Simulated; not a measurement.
# SiGe (model cell, started as CsCl type): phonon inputs changed

Which inputs matter for the phonons of SiGe (model cell, started as CsCl type), and which break the run?

Main program and level: unnamed code; DFT PBEsol, scalar-relativistic, plane waves, PAW.

The structure was built from a prototype and need not be the compound's stable phase.

### 1. Set-up

It takes space group Pm-3m (No. 221, cubic). Conventional cell: a = 3.199 Å, b = 3.199 Å, c = 3.199 Å, α = 90.00°, β = 90.00°, γ = 90.00°. Nearest to Si lie 8 Ge at 2.77 Å. Nearest to Ge lie 8 Si at 2.77 Å. Farther neighbours are not listed.

### 2. Zone-centre response

The cell comes from relaxations at this level that are not shown. The zone centre comes first: it holds the modes that light can see, as far as symmetry allows. No field response is asked, since the mesh shows no gap.

Input file input.yaml:

```yaml
crystal:
  lattice:
    - [3.1993734592, 0.0, 0.0]
    - [0.0, 3.1993734592, 0.0]
    - [0.0, 0.0, 3.1993734592]
  atoms:
    - { symbol: Si, position: [0.0, 0.0, 0.0] }
    - { symbol: Ge, position: [0.5, 0.5, 0.5] }
kpoints:
  mp_grid: { grid: [16, 16, 16] }
hamiltonian:
  xc: pbesol
scf:
  occupations: { method: methfessel_paxton, width: 0.2 }
output:
  eigenvalues: true
phonons:
  method: dfpt
```

The run is started by

```sh
$ dft run input.yaml --threads 4 --pin off --max-ram 7168MiB --backend cpu --events-out ev --progress --plain --runs-dir out
```

Numbers of over 12 decimals in the logs are rounded to 6 here.

Log:

```text
Engine: dft, aarch64-unknown-linux-gnu
Pseudopotentials: kind: paw
Pseudopotential: Si, paw, valence charge 4, recommended cutoff 420 eV (normal), Si.paw
Pseudopotential: Ge, paw, valence charge 14, recommended cutoff 420 eV (normal), Ge.paw
Functional definition: PBEsol
  exchange = pbesol_x
  correlation = pbesol_c
Crystal: 2 atoms, lattice volume = 32.749 Å³
Basis set: ecut = 420 eV, 619 PW (Γ), exchange–correlation on 48×48×48 points (8 copies of the dense FFT grid, shifted against one another)
Bands: 13, of which v1, the nominal top of the filled ones, is band 9 counted from 1 (8 counted from 0)
Symmetry: 48 space group operations
k-points: 405 of 4096 (irreducible under 8 space group operations, time reversal used)
Non-local potential: Si, projectors of the file, l = 0: 2, l = 1: 2, l = 2: 2
Non-local potential: Ge, projectors of the file, l = 0: 2, l = 1: 2, l = 2: 3, l = 3: 1
PAW form: soft (Blöchl's): semilocal exchange-correlation on the pseudo side does not see the compensation charge
PAW frozen core: Si, regenerated for the run's functional, and the local potential with it (the file was generated under x = pbe(κ = 0.804, μ = 0.219515), c = pbe(β = 0.066725))
PAW frozen core: Ge, regenerated for the run's functional, and the local potential with it (the file was generated under x = pbe(κ = 0.804, μ = 0.219515), c = pbe(β = 0.066725))
PAW one-centre angular grid: Si, 110 points (default); XC on 64 Gauss nodes
PAW one-centre angular grid: Ge, 590 points (default); XC on 64 Gauss nodes
Initial density: superposition of atomic densities (neutral atoms: chi_scale 0, normalization atom), corrected by the library's trained network
Initial wavefunctions: pseudopotential atomic-orbital guess
Functional: x = pbesol(κ = 0.804, μ = 0.123457), c = pbesol(β = 0.046)
SCF iter   1: F=—  HF=-4874.168804 eV  |F-HF|=—  |Δ(HF+E_count)|=         —  Δρ=1.67e-3  dr2=1.12e-3  ethr=1.77e-3  ⟨swp⟩=5.2  Hψ=62894  notcnv=0  defer=23
automatic band count: the SCF goes on with 17 bands, as 13 were too few: the levels above may hold too much charge
preconditioner: auto → none  [metal: Δε(μ)=0.024 eV  Ē_g=24.125 eV  σ=0.200 eV  W_gap=0.10  n_scr=6 (ndim 8)  ℏωp=27.5 eV  f_vac=0.000  D(μ)=0.87/eV (n_scr^D=6)  sad-step TF]
SCF iter   2: F=—  HF=-4874.168299 eV  |F-HF|=—  |Δ(HF+E_count)|=   5.06e-4  S|Δr|=    0.00e0  Δρ=1.04e-3  dr2=4.22e-4  ethr=6.20e-6  ⟨swp⟩=1.7  Hψ=10619  notcnv=0  defer=23
SCF iter   3: F=—  HF=-4874.168209 eV  |F-HF|=—  |Δ(HF+E_count)|=   8.93e-5  S|Δr|=    0.00e0  Δρ=4.39e-4  dr2=4.51e-5  ethr=2.35e-6  ⟨swp⟩=2.0  Hψ=9448  notcnv=0  defer=23
SCF iter   4: F=—  HF=-4874.168165 eV  |F-HF|=—  |Δ(HF+E_count)|=   4.47e-5  S|Δr|=    0.00e0  Δρ=1.36e-4  dr2=1.30e-5  ethr=2.51e-7  ⟨swp⟩=2.0  Hψ=9486  notcnv=0  defer=23
SCF iter   5: F=—  HF=-4874.168158 eV  |F-HF|=—  |Δ(HF+E_count)|=   6.66e-6  S|Δr|=    0.00e0  Δρ=2.56e-5  dr2=1.69e-7  ethr=7.21e-8  ⟨swp⟩=2.7  Hψ=9101  notcnv=0  defer=23
SCF iter   6: F=—  HF=-4874.168158 eV  |F-HF|=—  |Δ(HF+E_count)|=   2.60e-7  S|Δr|=    0.00e0  Δρ=7.96e-6  dr2=1.39e-8  ethr=9.37e-10  ⟨swp⟩=2.0  Hψ=9485  notcnv=0  defer=23
SCF iter   7: F=—  HF=-4874.168158 eV  |F-HF|=—  |Δ(HF+E_count)|=   1.17e-8  S|Δr|=    0.00e0  Δρ=1.68e-6  dr2=6.41e-10  ethr=7.72e-11  ⟨swp⟩=2.2  Hψ=9169  notcnv=0  defer=23
SCF iter   8: F=—  HF=-4874.168158 eV  |F-HF|=—  |Δ(HF+E_count)|=  5.57e-10  S|Δr|=    0.00e0  Δρ=2.18e-7  dr2=1.08e-11  ethr=3.56e-12  ⟨swp⟩=2.0  Hψ=9339  notcnv=0  defer=23
SCF iter   9: F=-4874.168158 eV  HF=-4874.168158 eV  |F-HF|=9.09e-13  |Δ(HF+E_count)|=  1.18e-11  S|Δr|=    0.00e0  Δρ=2.09e-8  dr2=1.09e-13  ethr=1.00e-12  ⟨swp⟩=8.0  Hψ=29230  notcnv=0
SCF 1 converged in 9 iterations: F = -4874.168158 eV  dr2 = 1.09e-13
  greatest PAW one-centre occupation: 0.998 electrons in one spin orbital (limit 2), on the Ge atom at site 1 (counted from 0), in its partial waves of l = 2
DFPT response loops at Γ: preconditioner auto → Kerker (q_TF=auto, 2.469 Å⁻¹) (partly filled bands, converged f_vac=0.000); β = 1.00, the filter's whole step (`scf.mixing.beta` (0.50) is not read by the response loops under this deck's `scf.mixing.preconditioner`; to damp them name `kerker` or `kerker_dos`, under which they read `scf.mixing.beta`, and type it under 1.00, their step now; both keys bind the ground state too); Broyden in place of MSR1
SCF converged after 9 iterations
Stability not checked: this state was not tested for a lower state beside it, because cold or Methfessel-Paxton smearing, or corrected tetrahedra, fill the levels in a way that the test cannot read (fill_not_monotonic; see scf.lower_state_search)
Free energy (F): -4874.168158 eV
Harris-Foulkes:  -4874.168158 eV  (|F-HF|=9.09e-13)
Internal energy: -4874.170036 eV  (E = F + TS)
E sigma→0 (E₀):  -4874.168628 eV
Entropy (-TS):   0.001878 eV (0.939 meV/atom)
Fermi energy:    11.063539 eV
--- Per-component energies (eV) ---
  E_band       = -90.950556
  E_kinetic    = 151.070188
  E_local      = -2354.415453  (includes V_loc(G=0)·N_el)
  E_nonlocal   = 443.419411
  E_hartree    = 1045.842338
  E_xc         = -130.776181
  E_vxc        = -112.853540  (∫ρ·V_xc dr)
  E_paw        = -2474.515071  (= ΣΔE_a)
  E_vpaw       = -309.856125  (= ΣTr[D̂ρ^β])
  E_aug_tail   = 0.000308  (compensation charges beyond the density's cutoff)
  E_ewald      = -1555.745073
  E_core_change = 0.949497  (= ΣΔE_core)
  E_smearing   = 0.001878  (= −TS)
  E_closure    = -0.000000  (closes the sum)
  Σ components = -4874.168158   (vs F -4874.168158, Δ=0.00e0)
--- Band table (eV; the first three rows and the last of 405) ---
  k-point 0: bands = [... 5 lower, -2.7715, 10.3326, 10.5446, 10.5446, 10.5446, 14.4344, 14.4344, 21.4399, ... 4 higher]
  k-point 1: bands = [... 5 lower, -2.7152, 9.2851, 10.6000, 10.6000, 11.1851, 14.4868, 14.9868, 21.0735, ... 4 higher]
  k-point 2: bands = [... 5 lower, -2.5462, 7.9459, 10.7659, 10.7659, 11.6124, 14.6434, 16.3330, 20.2030, ... 4 higher]
  k-point 404: bands = [... 5 lower, 5.7978, 6.9889, 8.5236, 8.5236, 8.5236, 8.8670, 8.8670, 8.8670, ... 4 higher]
--- Phonons (Γ-DFPT): 2 representative perturbations + reference, on 405 of 4096 k-points (Σ response iterations 7) ---
  k mesh reduced under 8 symmetry operations, with k and −k counted as one. Each operation leaves every solved perturbation unchanged. A smaller set is not used because it would not reduce the number of displacements times k-points to solve
  ASR residual: 5.474e-6 → 0.000e0 eV/Å²; symmetrization residual: 6.173e-6 eV/Å²
  ASR residual per site (eV/Å²): 4.56e-6 5.47e-6
  Γ frequencies (cm⁻¹): 0.00 0.00 0.00 154.53 154.53 154.53
  non-analytic LO–TO correction: not included (Born effective charges unavailable; polar crystals: no LO–TO splitting at Γ)
```

Wall time 12 s (4 threads of Arm Neoverse V2, shared host); peak memory 0.85 GiB.

Reading the cycles: dr2 is the Hartree energy of the density residual (eV), the measure of convergence; HF is the Harris–Foulkes estimate of the energy, which meets the free energy F at convergence.

Numbers from this step:

| Item | Value |
| --- | --- |
| volume per atom | 16.37 Å³ |
| gap on the k-mesh | 0 eV |
| sum-rule residual before enforcement | 5.47e-6 eV/Å² |
| point group | m-3m |
| highest optical mode at the zone centre (no LO-TO term) | 154.5 cm⁻¹ |
| lowest optical zone-centre mode | 154.5 cm⁻¹ |

Patterns of degenerate modes are one choice out of their space. Modes at Γ, with each element's share of the kinetic energy:

```csv
mode,frequency (cm⁻¹),symmetry,Si %,Ge %
1,0.0,acoustic,28,72
2,0.0,acoustic,28,72
3,0.0,acoustic,28,72
4,154.5,T1u,72,28
5,154.5,T1u,72,28
6,154.5,T1u,72,28
```

Displacements in mode 4 (154.5 cm⁻¹), the largest set to 1:
```
Si1  1.00 -0.03  0.00
Ge2 -0.39  0.01  0.00
```

Before it was imposed, the acoustic sum rule was missed by 5.5e-6 eV/Å². Small misses are needed for a sound result but don't prove that mesh and cutoff are converged. The lowest optical mode is real, 155 cm⁻¹.

### 3. Phonons on a q mesh

Stability and thermal properties need the whole zone. Linear response on a 4×4×4 q mesh gives force constants as far as a supercell of that size would.

input.yaml: that of step 2 with these lines changed.

```diff
@@ -18 +18,8 @@
   method: dfpt
+  qmesh: [4, 4, 4]
+  temperatures: { t_max: 1000, t_step: 50 }
+  qpath:
+    path:
+      - [[0.0, 0.0, 0.0], [0.0, 0.5, 0.0], [0.5, 0.5, 0.0], [0.0, 0.0, 0.0], [0.5, 0.5, 0.5], [0.0, 0.5, 0.0]]
+      - [[0.5, 0.5, 0.5], [0.5, 0.5, 0.0]]
+    npoints: 10
```

Log:

```text
[...]
Crystal: 2 atoms, lattice volume = 32.749 Å³
Basis set: ecut = 420 eV, 619 PW (Γ), exchange–correlation on 48×48×48 points (8 copies of the dense FFT grid, shifted against one another)
Bands: 13, of which v1, the nominal top of the filled ones, is band 9 counted from 1 (8 counted from 0)
Symmetry: 48 space group operations
k-points: 165 of 4096
[...]
SCF iter   1: F=—  HF=-4874.168798 eV  |F-HF|=—  |Δ(HF+E_count)|=         —  Δρ=1.68e-3  dr2=1.12e-3  ethr=1.77e-3  ⟨swp⟩=5.2  Hψ=25643  notcnv=0  defer=10
[...]
SCF iter   9: F=-4874.168158 eV  HF=-4874.168158 eV  |F-HF|=9.09e-13  |Δ(HF+E_count)|=  9.09e-12  S|Δr|=    0.00e0  Δρ=1.67e-8  dr2=8.03e-14  ethr=1.00e-12  ⟨swp⟩=4.3  Hψ=8105  notcnv=0
SCF 1 converged in 9 iterations: F = -4874.168158 eV  dr2 = 8.03e-14
[...]
iter 1 solved again at ethr=7.73e-8 eV; its pass at ethr=3.10e-3 eV (dr2=1.39e-5 eV) is discarded
SCF iter   1: F=—  HF=-4874.168159 eV  |F-HF|=—  |Δ(HF+E_count)|=         —  Δρ=5.13e-7  dr2=2.96e-11  ethr=7.73e-8  ⟨swp⟩=2.8  Hψ=16634  notcnv=0
eigensolver tolerance schedule: the retry pair's looser diagonalisation over-reported the residual by 469997.15 of it (diagonalisation noise at an unbounded share of the residual, at the tolerance the schedule requests for it); recorded, not acted on — ethr = c·dr2/N_el stays at c = 1.0e-1
[...]
SCF iter   2: F=—  HF=-4874.168158 eV  |F-HF|=—  |Δ(HF+E_count)|=   8.35e-7  S|Δr|=    0.00e0  Δρ=4.43e-7  dr2=2.18e-11  ethr=1.00e-12  ⟨swp⟩=3.0  Hψ=5165  notcnv=0
[...]
SCF iter   4: F=-4874.168158 eV  HF=-4874.168158 eV  |F-HF|=6.37e-12  |Δ(HF+E_count)|=  5.46e-12  S|Δr|=    0.00e0  Δρ=1.49e-7  dr2=2.46e-12  ethr=1.00e-12  ⟨swp⟩=2.0  Hψ=3755  notcnv=0
SCF 2 converged in 4 iterations: F = -4874.168158 eV  dr2 = 2.46e-12
phonons: the bands overlap, so this run is a metal and interpolates without the dipole-dipole term. If the crystal is really an insulator or semiconductor, its LO-TO splitting is missing
NSCF: frozen V_eff on 165 k-points
[...]
DFPT response loops at q = (0, 0, 0) (fractional): preconditioner auto → Kerker (q_TF=auto, 2.469 Å⁻¹) (partly filled bands, converged f_vac=0.000); β = 1.00, the filter's whole step (`scf.mixing.beta` (0.50) is not read by the response loops under this deck's `scf.mixing.preconditioner`; to damp them name `kerker` or `kerker_dos`, under which they read `scf.mixing.beta`, and type it under 1.00, their step now; both keys bind the ground state too); Broyden in place of MSR1
[...]
SCF converged after 9 iterations
[...]
Free energy (F): -4874.168158 eV
[...]
Internal energy: -4874.170036 eV  (E = F + TS)
E sigma→0 (E₀):  -4874.168628 eV
Entropy (-TS):   0.001878 eV (0.939 meV/atom)
Fermi energy:    11.063539 eV
[...]
--- Band table (eV; the first three rows and the last of 165) ---
  k-point 0: bands = [... 5 lower, -2.7715, 10.3326, 10.5446, 10.5446, 10.5446, 14.4344, 14.4344, 21.4399, ... 4 higher]
  k-point 1: bands = [... 5 lower, -2.7152, 9.2851, 10.6000, 10.6000, 11.1851, 14.4868, 14.9868, 21.0735, ... 4 higher]
  k-point 2: bands = [... 5 lower, -2.5462, 7.9459, 10.7659, 10.7659, 11.6124, 14.6434, 16.3330, 20.2030, ... 4 higher]
  k-point 164: bands = [... 5 lower, 5.7978, 6.9889, 8.5236, 8.5236, 8.5236, 8.8670, 8.8670, 8.8670, ... 4 higher]
--- Phonons (Γ-DFPT): 2 representative perturbations + reference (Σ response iterations 7) ---
  ASR residual: 5.397e-6 → 0.000e0 eV/Å²; symmetrization residual: 6.546e-6 eV/Å²
  ASR residual per site (eV/Å²): 5.40e-6 3.96e-6
  Γ frequencies (cm⁻¹): 0.00 0.00 0.00 154.53 154.53 154.53
--- Phonons (arbitrary-q DFPT): 10 irreducible q on the 4×4×4 mesh ---
  q = [0.0000, 0.0000, 0.0000] (star 1, of the zone-centre solve; hermiticity 7.36e-6, symmetrization 2.42e-11): -0.00 -0.00 -0.00 154.53 154.53 154.53
  q = [0.0000, 0.0000, 0.2500] (star 6, 4 solved perturbations in 4032 linear systems a pass and spin channel, the states on 1296 of 4096 k-point pairs; hermiticity 1.49e-6, symmetrization 6.80e-13): 42.18 42.18 85.88 133.78 133.78 147.16
[...]
q = [0.0000, 0.2500, -0.5000] (star 12, 6 solved perturbations on 1296 of 4096 k-point pairs; hermiticity 4.51e-7, symmetrization 1.82e-14): 23.21 35.02 48.86 69.56 150.93 154.92
[...]
sum rule: each row above includes the acoustic sum rule's correction from the zone centre's row sums; it moved no ω² by more than (0.23 cm⁻¹)²
  mesh force constants: q→R imaginary residual 3.89e-18; ASR residual 5.397e-6 → 0.000e0 eV/Å²; symmetrization residual 2.220e-15 eV/Å²
  interpolated dispersion: 62 rows × 6 modes
  density of states and harmonic sums: on the 20×20×20 q-mesh, interpolated from the force constants of a 4×4×4 supercell (no non-analytic term)
  largest difference from the sums on the solved wave vectors: F 2.93e-2 eV, S 4.12e-5 and C_V 1.19e-5 eV/K
  zero-point energy: 0.034021 eV/cell   skipped modes (ω ≤ 0): 252, of them read as no rigid motion or as one in doubt: 249 (8.718e-1 modes/cell left out, lowest -98.25 cm⁻¹)   left out of the sums: 1.45e-1 of the cell's modes: C_V's classical limit lies that fraction below 3 k_B per atom; for a crystal, a wire or a layer, F and S can be off by more, and a phonons.interpolated_qmesh denser along its periods is the remedy for the sampling
```

Elapsed: 5.5 min, on 4 threads; peak memory 2.8 GiB.

Numbers from this step:

```yaml
sum_rule_residual_before_enforcement: 5.40e-6 eV/Å²
lowest_frequency_on_the_path: -96.57 cm⁻¹
highest_frequency_on_the_path_or_at_a_solved_wavevector: 180.5 cm⁻¹
lowest_mode_on_the_q_mesh_acoustic_modes_at_gamma_apart: -96.57 cm⁻¹
```

Frequencies (cm⁻¹) solved at each irreducible wavevector; negative means imaginary. Frequencies by wavevector, by row:

```csv
q in reciprocal lattice units,star,mode 1,mode 2,mode 3,mode 4,mode 5,mode 6
0 0 0,1,0,0,0,154.5,154.5,154.5
0 0 0.25,6,42.2,42.2,85.9,133.8,133.8,147.2
0 0 -0.5,3,77.6,77.6,121.8,122.2,122.2,141.7
0 0.25 0.25,12,17.9,47.4,61.7,103.8,141.3,174.5
0 0.25 -0.5,12,23.2,35,48.9,69.6,150.9,154.9
0 -0.5 -0.5,3,-85.9,-68.1,-25.8,-25.8,166.2,166.2
0.25 0.25 0.25,8,-96.6,66.8,66.8,136.5,136.5,150.4
0.25 0.25 -0.5,12,-51.8,-36.8,104.5,139.8,140.3,154.7
0.25 -0.5 -0.5,6,81.2,87.1,87.1,106.9,179.4,179.4
-0.5 -0.5 -0.5,1,135.4,135.4,135.4,174,174,174
```

Symmetry leaves 10 wavevectors to solve. The lowest mode among them, the acoustic zeros apart, lies at q = (0.25, 0.25, 0.25) and is imaginary, 96.6i cm⁻¹, so the energy falls along it.

### 4. Test: Fermi-Dirac smearing 1 eV

The change under test: Fermi-Dirac smearing 1 eV. Smearing changes how the states near the Fermi level or the gap screen a displacement. Against the base run the input also has a 2×2×2 q mesh and a cap on SCF iterations.

input.yaml: that of step 3 with these lines changed.

```diff
@@ -13,3 +13,4 @@
 scf:
-  occupations: { method: methfessel_paxton, width: 0.2 }
+  occupations: { method: fermi_dirac, width: 1.0 }
+  max_iter: 70
 output:
@@ -18,3 +19,3 @@
   method: dfpt
-  qmesh: [4, 4, 4]
+  qmesh: [2, 2, 2]
   temperatures: { t_max: 1000, t_step: 50 }
```

Log:

```text
band count auto-derived: 18 (N_el = 18.0; filled up to band 9; 13 by the electrons, moments and atoms)
[...]
Crystal: 2 atoms, lattice volume = 32.749 Å³
Basis set: ecut = 420 eV, 619 PW (Γ), exchange–correlation on 48×48×48 points (8 copies of the dense FFT grid, shifted against one another)
Bands: 18, of which v1, the nominal top of the filled ones, is band 9 counted from 1 (8 counted from 0)
Symmetry: 48 space group operations
k-points: 165 of 4096
[...]
SCF iter   1: F=—  HF=-4875.666962 eV  |F-HF|=—  |Δ(HF+E_count)|=         —  Δρ=1.47e-3  dr2=5.98e-4  ethr=1.77e-3  ⟨swp⟩=5.2  Hψ=14070  notcnv=0
[...]
SCF iter   9: F=-4875.666707 eV  HF=-4875.666707 eV  |F-HF|=1.82e-12  |Δ(HF+E_count)|=  4.55e-11  Δρ=7.74e-9  dr2=8.38e-15  ethr=1.00e-12  ⟨swp⟩=5.0  Hψ=11154  notcnv=0
SCF 1 converged in 9 iterations: F = -4875.666707 eV  dr2 = 8.38e-15
[...]
SCF iter   3: F=-4875.666707 eV  HF=-4875.666707 eV  |F-HF|=2.73e-12  |Δ(HF+E_count)|=  9.09e-13  Δρ=6.73e-8  dr2=7.70e-13  ethr=1.00e-12  ⟨swp⟩=1.0  Hψ=7052  notcnv=0
SCF 2 converged in 3 iterations: F = -4875.666707 eV  dr2 = 7.70e-13
[...]
SCF converged after 9 iterations
Free energy (F): -4875.666707 eV
[...]
Internal energy: -4872.724428 eV  (E = F + TS)
E sigma→0 (E₀):  -4874.195568 eV
Entropy (-TS):   -2.942278 eV (-1471.139 meV/atom)
Fermi energy:    11.025017 eV
[...]
--- Band table (eV; the first three rows and the last of 165) ---
  k-point 0: bands = [... 5 lower, -2.7683, 10.3433, 10.5492, 10.5492, 10.5492, 14.4350, 14.4350, 21.4491, ... 5 higher]
  k-point 1: bands = [... 5 lower, -2.7120, 9.2920, 10.6047, 10.6047, 11.1929, 14.4873, 14.9880, 21.0823, ... 5 higher]
  k-point 2: bands = [... 5 lower, -2.5430, 7.9519, 10.7706, 10.7706, 11.6202, 14.6440, 16.3353, 20.2110, ... 5 higher]
  k-point 164: bands = [... 5 lower, 5.8002, 7.0033, 8.5231, 8.5231, 8.5231, 8.8728, 8.8728, 8.8728, ... 5 higher]
[...]
ASR residual: 2.900e-4 → 0.000e0 eV/Å²; symmetrization residual: 5.981e-6 eV/Å²
  ASR residual per site (eV/Å²): 2.71e-4 2.90e-4
  Γ frequencies (cm⁻¹): 0.00 0.00 0.00 159.89 159.89 159.89
--- Phonons (arbitrary-q DFPT): 4 irreducible q on the 2×2×2 mesh ---
[...]
interpolated dispersion: 62 rows × 6 modes
[...]
zero-point energy: 0.041291 eV/cell   skipped modes (ω ≤ 0): 3   left out of the sums: 6.25e-5 of the cell's modes: C_V's classical limit lies that fraction below 3 k_B per atom; for a crystal, a wire or a layer, F and S can be off by more, and a phonons.interpolated_qmesh denser along its periods is the remedy for the sampling
```

It took 68 s on 4 threads; peak memory 1.3 GiB; 4.4 min of CPU time.

The run finished. A setting was moved off its sound value on purpose, so it serves as a test and not as the result.

The fault put into the input: a smearing of electronvolts.

(Continued in part 2 of 2.)

[Logs are printed without paths, hosts, clocks, repeated set-up lines and the standing remarks that a program may print on its own settings, such as how far it seeks lower states.]

[Hosts, paths, dates, database ids (printed as entryN), source tags and the programs' standing remarks are cut or masked in the printed files.]
